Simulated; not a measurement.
Consider HfSeS (1T monolayer (Janus)).

The cell holds 3 atoms: 1 Hf, 1 S and 1 Se. Its edges and angles: a = 3.718 Å, b = 3.718 Å, c = 29.200 Å, α = 90.0°, β = 90.0°, γ = 120.0°. Vacuum lies along c.

```
Hf S Se
1.0
     3.71793    0.00000    0.00000
    -1.85897    3.21982    0.00000
     0.00000    0.00000   29.20000
Hf S Se
1 1 1
Direct
  0.00000 0.00000 0.50403
  0.33333 0.66667 0.55154
  0.66667 0.33333 0.44846
```

The structure was relaxed with PBE. The runs that relaxed it are not among those shown. Spin-orbit coupling is left out unless a run names it.

Gaps computed with an electronic-structure code without a self-energy: PBE 0.85 eV, HSE06 1.60 eV and PBE0 2.27 eV.

Q: What gap should G0W0 on PBE give (6×6×1 mesh, 677 empty bands, screening to 90 eV, PAW set soft_1 files)?

About 1.89 eV: on its mesh the run moves the gap from 0.85 eV by +1.04 eV. Among the scalar-relativistic levels given, HSE06 is nearest (−0.29 eV). Bands and cutoff are finite, so the gap is not at the basis limit. The miss can reach some tenths of an eV and take either sign; the mesh is an error of its own. The mesh in the plane is coarse for a sheet; gap and any exciton binding can still move on denser ones. The many-body steps are scalar-relativistic: spin-orbit coupling is not in them.

Measured cost of this study's runs, whether or not they are used above (HfSeS, 3 atoms, k-mesh 6×6×1, cutoff 420 eV), all on 4 threads of Arm Neoverse V2, shared host:

| run | level | empty bands | screening cutoff | frequencies | wall time |
| --- | --- | --- | --- | --- | --- |
| SCF and bands | PBE | – | – | – | 5 s |
| G0W0 | PBE | 677 | 90 eV | contour deformation | 12 min |
| SCF and bands | HSE06 | – | – | – | 68 s |
| SCF and bands | PBE0 | – | – | – | 73 s |

[Paths, hosts, dates, memory and timing lines, banners, echoed tables and standing remarks are left out of the program output.]

[Logs are printed without paths, hosts, clocks, repeated set-up lines and the standing remarks that a program may print on its own settings, such as how far it seeks lower states.]

[Runs of the session that timed out or met a known fault of the program may be left out.]

[Cells called generated may have been cut or substituted from an entry of the Crystallography Open Database or the Materials Project.]

[Hosts, paths, dates, database ids (printed as entryN), source tags and the programs' standing remarks are cut or masked in the printed files.]
